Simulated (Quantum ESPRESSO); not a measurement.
# Si: band edges, effective masses and transport, part 2 of 5

Aim: where do the bands of Si have their extrema, how heavy are electrons and holes, and what Seebeck coefficient follows?

Quantum ESPRESSO 7.5; DFT PBEsol, scalar-relativistic, plane waves, GBRV ultrasoft pseudopotentials.

So far, gap on the ground-state mesh (eV): step 2 (a first look on a coarse mesh) 0.594.

## Step 3: Relaxing the structure

Band edges move by tens of meV for each per cent of volume, so cell and ions are relaxed before anything is read from the bands.

relax.in reads:

```
 &control
    calculation='vc-relax',
    prefix='x',
    outdir='./tmp',
    pseudo_dir='./pseudo',
    tprnfor=.true.,
    tstress=.true.,
    forc_conv_thr=2.0d-05,
    etot_conv_thr=1.0d-07,
    nstep=40,
 /
 &system
    ibrav=0,
    nat=2,
    ntyp=1,
    ecutwfc=40.0,
    ecutrho=240.0,
    occupations='fixed',
    nbnd=6,
 /
 &electrons
    conv_thr=1.0d-11,
    mixing_beta=0.7,
    electron_maxstep=100,
 /
 &ions
 /
 &cell
    press_conv_thr=0.1,
 /
ATOMIC_SPECIES
 Si     28.0850  Si.upf
CELL_PARAMETERS angstrom
     0.000000000    2.715500000    2.715500000
     2.715500000    0.000000000    2.715500000
     2.715500000    2.715500000    0.000000000
ATOMIC_POSITIONS crystal
 Si     0.000000000   0.000000000   0.000000000
 Si     0.250000000   0.250000000   0.250000000
K_POINTS automatic
 10 10 10 0 0 0
```

Launch:

```console
$ OMP_NUM_THREADS=1 mpirun -n 4 pw.x -nk 4 -in relax.in > relax.out
```

Log:

```text
[banner, memory and clock lines left out]
Program PWSCF v.7.5

     Message from routine setup:
     using ibrav=0 with symmetry is DISCOURAGED, use correct ibrav instead

     G-vector sticks info

     bravais-lattice index     =            0
     lattice parameter (alat)  =       7.2571  a.u.
     unit-cell volume          =     270.2564 (a.u.)^3
     number of atoms/cell      =            2
     number of atomic types    =            1
     number of electrons       =         8.00
     number of Kohn-Sham states=            6
     kinetic-energy cutoff     =      40.0000  Ry
     charge density cutoff     =     240.0000  Ry
     scf convergence threshold =      1.0E-11
     mixing beta               =       0.7000
     number of iterations used =            8  plain     mixing
     energy convergence thresh.=      1.0E-07
     force convergence thresh. =      2.0E-05
     press convergence thresh. =      1.0E-01
     Exchange-correlation= SLA  PW   PSX  PSC
                           (   1   4  10   8   0   0   0)
     nstep                     =           40

     celldm(1)=   7.257109  celldm(2)=   0.000000  celldm(3)=   0.000000
     celldm(4)=   0.000000  celldm(5)=   0.000000  celldm(6)=   0.000000

     crystal axes: (cart. coord. in units of alat)
               a(1) = (   0.000000   0.707107   0.707107 )
               a(2) = (   0.707107   0.000000   0.707107 )
               a(3) = (   0.707107   0.707107   0.000000 )

     reciprocal axes: (cart. coord. in units 2 pi/alat)
               b(1) = ( -0.707107  0.707107  0.707107 )
               b(2) = (  0.707107 -0.707107  0.707107 )
               b(3) = (  0.707107  0.707107 -0.707107 )

     PseudoPot. # 1 for Si read from file:
     ./pseudo/Si.upf
     Pseudo is Ultrasoft + core correction, Zval =  4.0
     Using radial grid of  899 points,  6 beta functions with:
                l(1) =   0
                l(2) =   0
                l(3) =   1
                l(4) =   1
                l(5) =   2
                l(6) =   2
     Q(r) pseudized with  8 coefficients,  rinner =    0.900   0.900   0.900
                                                       0.900   0.900

     atomic species   valence    mass     pseudopotential
     Si                4.00    28.08500     Si( 1.00)

     48 Sym. Ops., with inversion, found (24 have fractional translation)

   Cartesian axes

     site n.     atom                  positions (alat units)
         1        Si     tau(   1) = (   0.0000000   0.0000000   0.0000000  )
         2        Si     tau(   2) = (   0.3535534   0.3535534   0.3535534  )

     number of k points=    47
                       cart. coord. in units 2pi/alat
        k(    1) = (   0.0000000   0.0000000   0.0000000), wk =   0.0020000
        k(    2) = (   0.0707107   0.0707107  -0.0707107), wk =   0.0160000
        k(    3) = (   0.1414214   0.1414214  -0.1414214), wk =   0.0160000
        k(    4) = (   0.2121320   0.2121320  -0.2121320), wk =   0.0160000
        k(    5) = (   0.2828427   0.2828427  -0.2828427), wk =   0.0160000
        k(    6) = (  -0.3535534  -0.3535534   0.3535534), wk =   0.0080000
        k(    7) = (   0.1414214  -0.0000000   0.0000000), wk =   0.0120000
        k(    8) = (   0.2121320   0.0707107  -0.0707107), wk =   0.0480000
        k(    9) = (   0.2828427   0.1414214  -0.1414214), wk =   0.0480000
        k(   10) = (   0.3535534   0.2121320  -0.2121320), wk =   0.0480000
        k(   11) = (  -0.2828427  -0.4242641   0.4242641), wk =   0.0480000
        k(   12) = (  -0.2121320  -0.3535534   0.3535534), wk =   0.0480000
        k(   13) = (  -0.1414214  -0.2828427   0.2828427), wk =   0.0480000
        k(   14) = (  -0.0707107  -0.2121320   0.2121320), wk =   0.0480000
        k(   15) = (   0.0000000  -0.1414214   0.1414214), wk =   0.0240000
        k(   16) = (   0.2828427  -0.0000000   0.0000000), wk =   0.0120000
[...]
Dense  grid:    16889 G-vectors     FFT dimensions: (  36,  36,  36)

     Smooth grid:     9257 G-vectors     FFT dimensions: (  32,  32,  32)

     Initial potential from superposition of free atoms

     starting charge       7.9987, renormalised to       8.0000
     Starting wfcs are    8 randomized atomic wfcs

     per-process dynamical memory:    17.1 Mb

     Self-consistent Calculation

     iteration #  1     ecut=    40.00 Ry     beta= 0.70
     Davidson diagonalization with overlap
     ethr =  1.00E-02,  avg # of iterations =  3.0

     Threshold (ethr) on eigenvalues was too large:
     Diagonalizing with lowered threshold

     Davidson diagonalization with overlap
     ethr =  6.38E-04,  avg # of iterations =  1.7

     total energy              =     -19.11702062 Ry
     estimated scf accuracy    <       0.05431514 Ry

     iteration #  2     ecut=    40.00 Ry     beta= 0.70
     Davidson diagonalization with overlap
     ethr =  6.79E-04,  avg # of iterations =  1.1

     total energy              =     -19.11962964 Ry
     estimated scf accuracy    <       0.00186703 Ry

     iteration #  3     ecut=    40.00 Ry     beta= 0.70
     Davidson diagonalization with overlap
     ethr =  2.33E-05,  avg # of iterations =  4.1

     total energy              =     -19.11990722 Ry
     estimated scf accuracy    <       0.00003463 Ry

     iteration #  4     ecut=    40.00 Ry     beta= 0.70
     Davidson diagonalization with overlap
     ethr =  4.33E-07,  avg # of iterations =  4.9

     total energy              =     -19.11994651 Ry
     estimated scf accuracy    <       0.00000032 Ry

     iteration #  5     ecut=    40.00 Ry     beta= 0.70
     Davidson diagonalization with overlap
     ethr =  3.99E-09,  avg # of iterations =  3.9

     total energy              =     -19.11994700 Ry
     estimated scf accuracy    <       0.00000002 Ry

     iteration #  6     ecut=    40.00 Ry     beta= 0.70
     Davidson diagonalization with overlap
     ethr =  3.09E-10,  avg # of iterations =  2.0

     total energy              =     -19.11994701 Ry
     estimated scf accuracy    <          1.8E-10 Ry

     iteration #  7     ecut=    40.00 Ry     beta= 0.70
     Davidson diagonalization with overlap
     ethr =  2.22E-12,  avg # of iterations =  4.2

     total energy              =     -19.11994701 Ry
     estimated scf accuracy    <          1.2E-11 Ry

     iteration #  8     ecut=    40.00 Ry     beta= 0.70
     Davidson diagonalization with overlap
     ethr =  1.48E-13,  avg # of iterations =  2.9

     End of self-consistent calculation

          k = 0.0000 0.0000 0.0000 (  1139 PWs)   bands (ev):

    -5.8408   6.1459   6.1459   6.1459   8.6668   8.6668

[...]
b(1) = ( -0.706961  0.706961  0.706961 )
               b(2) = (  0.706961 -0.706961  0.706961 )
               b(3) = (  0.706961  0.706961 -0.706961 )

     PseudoPot. # 1 for Si read from file:
     ./pseudo/Si.upf
     Pseudo is Ultrasoft + core correction, Zval =  4.0
     Using radial grid of  899 points,  6 beta functions with:
                l(1) =   0
                l(2) =   0
                l(3) =   1
                l(4) =   1
                l(5) =   2
                l(6) =   2
     Q(r) pseudized with  8 coefficients,  rinner =    0.900   0.900   0.900
                                                       0.900   0.900

     atomic species   valence    mass     pseudopotential
     Si                4.00    28.08500     Si( 1.00)

     48 Sym. Ops., with inversion, found (24 have fractional translation)

   Cartesian axes

     site n.     atom                  positions (alat units)
         1        Si     tau(   1) = (   0.0000000  -0.0000000  -0.0000000  )
         2        Si     tau(   2) = (   0.3536263   0.3536263   0.3536263  )

     number of k points=    47
                       cart. coord. in units 2pi/alat
[...]
k(   40) = (   0.0000000  -0.2827844   0.4241766), wk =   0.0480000
        k(   41) = (  -0.1413922  -0.5655687   0.7069609), wk =   0.0480000
        k(   42) = (  -0.0706961  -0.4948726   0.6362648), wk =   0.0960000
        k(   43) = (  -0.0000000  -0.4241766   0.5655687), wk =   0.0480000
        k(   44) = (  -0.7069609   0.1413922   0.0000000), wk =   0.0240000
        k(   45) = (  -0.1413922  -0.4241766   0.7069609), wk =   0.0480000
        k(   46) = (  -0.0706961  -0.3534805   0.6362648), wk =   0.0480000
        k(   47) = (  -0.7069609   0.2827844   0.0000000), wk =   0.0240000

     Dense  grid:    16889 G-vectors     FFT dimensions: (  36,  36,  36)

     Smooth grid:     9305 G-vectors     FFT dimensions: (  32,  32,  32)

     Initial potential from superposition of free atoms

     starting charge       7.9987, renormalised to       8.0000
     Starting wfcs are    8 randomized atomic wfcs

     per-process dynamical memory:    30.6 Mb

     Self-consistent Calculation

     iteration #  1     ecut=    40.00 Ry     beta= 0.70
[...]
total energy              =     -19.11711147 Ry
     estimated scf accuracy    <       0.05521620 Ry

     iteration #  2     ecut=    40.00 Ry     beta= 0.70
     Davidson diagonalization with overlap
     ethr =  6.90E-04,  avg # of iterations =  1.0

     total energy              =     -19.11973157 Ry
     estimated scf accuracy    <       0.00178985 Ry

     iteration #  3     ecut=    40.00 Ry     beta= 0.70
     Davidson diagonalization with overlap
     ethr =  2.24E-05,  avg # of iterations =  2.0

     total energy              =     -19.11993876 Ry
     estimated scf accuracy    <       0.00002908 Ry

     iteration #  4     ecut=    40.00 Ry     beta= 0.70
     Davidson diagonalization with overlap
     ethr =  3.63E-07,  avg # of iterations =  2.9

     total energy              =     -19.11994706 Ry
     estimated scf accuracy    <       0.00000026 Ry

     iteration #  5     ecut=    40.00 Ry     beta= 0.70
     Davidson diagonalization with overlap
     ethr =  3.26E-09,  avg # of iterations =  4.2

     total energy              =     -19.11994742 Ry
     estimated scf accuracy    <          8.8E-09 Ry

     iteration #  6     ecut=    40.00 Ry     beta= 0.70
     Davidson diagonalization with overlap
     ethr =  1.10E-10,  avg # of iterations =  3.6

     total energy              =     -19.11994742 Ry
     estimated scf accuracy    <          9.8E-11 Ry

     iteration #  7     ecut=    40.00 Ry     beta= 0.70
     Davidson diagonalization with overlap
     ethr =  1.23E-12,  avg # of iterations =  3.6

     total energy              =     -19.11994742 Ry
     estimated scf accuracy    <          6.6E-12 Ry

     iteration #  8     ecut=    40.00 Ry     beta= 0.70
     Davidson diagonalization with overlap
     ethr =  1.00E-13,  avg # of iterations =  2.5

     total energy              =     -19.11994742 Ry
     estimated scf accuracy    <          3.4E-13 Ry

     iteration #  9     ecut=    40.00 Ry     beta= 0.70
     Davidson diagonalization with overlap
     ethr =  1.00E-13,  avg # of iterations =  1.0

     End of self-consistent calculation

          k = 0.0000 0.0000 0.0000 (  1139 PWs)   bands (ev):

[...]
k = 0.1414-0.0000 0.0000 (  1171 PWs)   bands (ev):

[...]
k = 0.3535 0.2121-0.2121 (  1150 PWs)   bands (ev):

[...]
k = 0.0000-0.1414 0.1414 (  1165 PWs)   bands (ev):

[...]
k = 0.2828-0.0000 0.0000 (  1170 PWs)   bands (ev):

[...]
k = 0.3535 0.0707-0.0707 (  1154 PWs)   bands (ev):

[...]
k = 0.4242 0.1414-0.1414 (  1156 PWs)   bands (ev):

[...]
k = 0.0000-0.2828 0.2828 (  1159 PWs)   bands (ev):

[...]
k = 0.4242 0.0000-0.0000 (  1166 PWs)   bands (ev):

[...]
k = 0.4949 0.0707-0.0707 (  1149 PWs)   bands (ev):

[...]
k = 0.5656-0.0000 0.0000 (  1154 PWs)   bands (ev):

[...]
k = 0.0000-0.5656 0.5656 (  1152 PWs)   bands (ev):

[...]
k = 0.2828 0.1414-0.0000 (  1154 PWs)   bands (ev):

[...]
k = 0.3535 0.2121-0.0707 (  1152 PWs)   bands (ev):

[...]
k = 0.4242 0.1414-0.0000 (  1152 PWs)   bands (ev):

[...]
k =-0.2121-0.4949 0.6363 (  1158 PWs)   bands (ev):

[...]
k =-0.1414-0.4242 0.5656 (  1158 PWs)   bands (ev):

[...]
k =-0.0707-0.3535 0.4949 (  1156 PWs)   bands (ev):

[...]
k = 0.0000-0.2828 0.4242 (  1149 PWs)   bands (ev):

[...]
k =-0.1414-0.5656 0.7070 (  1162 PWs)   bands (ev):

[...]
k =-0.0707-0.4949 0.6363 (  1153 PWs)   bands (ev):

[...]
k =-0.0000-0.4242 0.5656 (  1153 PWs)   bands (ev):

    -2.2636  -0.8814   1.7478   3.3970   8.2146  11.1670

          k =-0.7070 0.1414 0.0000 (  1156 PWs)   bands (ev):

    -1.6330  -1.6330   2.8438   2.8438   7.6068   7.6068

          k =-0.1414-0.4242 0.7070 (  1151 PWs)   bands (ev):

    -2.6795  -0.4282   2.1111   3.1101   9.4598   9.8167

          k =-0.0707-0.3535 0.6363 (  1162 PWs)   bands (ev):

    -2.1644  -0.9393   1.9509   2.8552   9.7225  10.0599

          k =-0.7070 0.2828 0.0000 (  1160 PWs)   bands (ev):

    -1.5362  -1.5362   2.3170   2.3170   9.4880   9.4880

     highest occupied, lowest unoccupied level (ev):     6.1395    6.6156

!    total energy              =     -19.11994742 Ry
     estimated scf accuracy    <          2.0E-14 Ry

     The total energy is the sum of the following terms:
     one-electron contribution =       5.10353845 Ry
     hartree contribution      =       1.09525734 Ry
     xc contribution           =      -8.52635733 Ry
     ewald contribution        =     -16.79238589 Ry

     convergence has been achieved in   9 iterations

     Forces acting on atoms (cartesian axes, Ry/au):

     atom    1 type  1   force =     0.00000000    0.00000000   -0.00000000
     atom    2 type  1   force =    -0.00000000   -0.00000000   -0.00000000

     Total force =     0.000000     Total SCF correction =     0.000000

     Computing stress (Cartesian axis) and pressure

          total   stress  (Ry/bohr**3)                   (kbar)     P=        0.00
   0.00000000  -0.00000000  -0.00000000            0.00       -0.00       -0.00
   0.00000000   0.00000000   0.00000000            0.00        0.00        0.00
  -0.00000000   0.00000000   0.00000000           -0.00        0.00        0.00

     XML data file, charge density, pseudopotentials, collected wavefunctions
```

Run time: 11 s. Hardware: 4 MPI ranks of Arm Neoverse N1, shared host; peak memory 0.08 GiB.

Little changed from the start: no atom moved by 0.005 Å and no cell edge by 0.1 %.

Numbers from this step:

| Item | Value |
| --- | --- |
| free energy | -260.1401 eV |
| energy per atom | -130.0701 eV |
| volume per atom | 20.04 Å³ |
| pressure | 0 GPa |
| gap on the ground-state mesh | 0.4761 eV |

[end of part 2 of 5]

[Launcher and loader lines and one remark on files are left out of these logs.]

[Logs are printed without paths, hosts, clocks, repeated set-up lines and the standing remarks that a program may print on its own settings, such as how far it seeks lower states.]

[Hosts, paths, dates, database ids (printed as entryN), source tags and the programs' standing remarks are cut or masked in the printed files.]
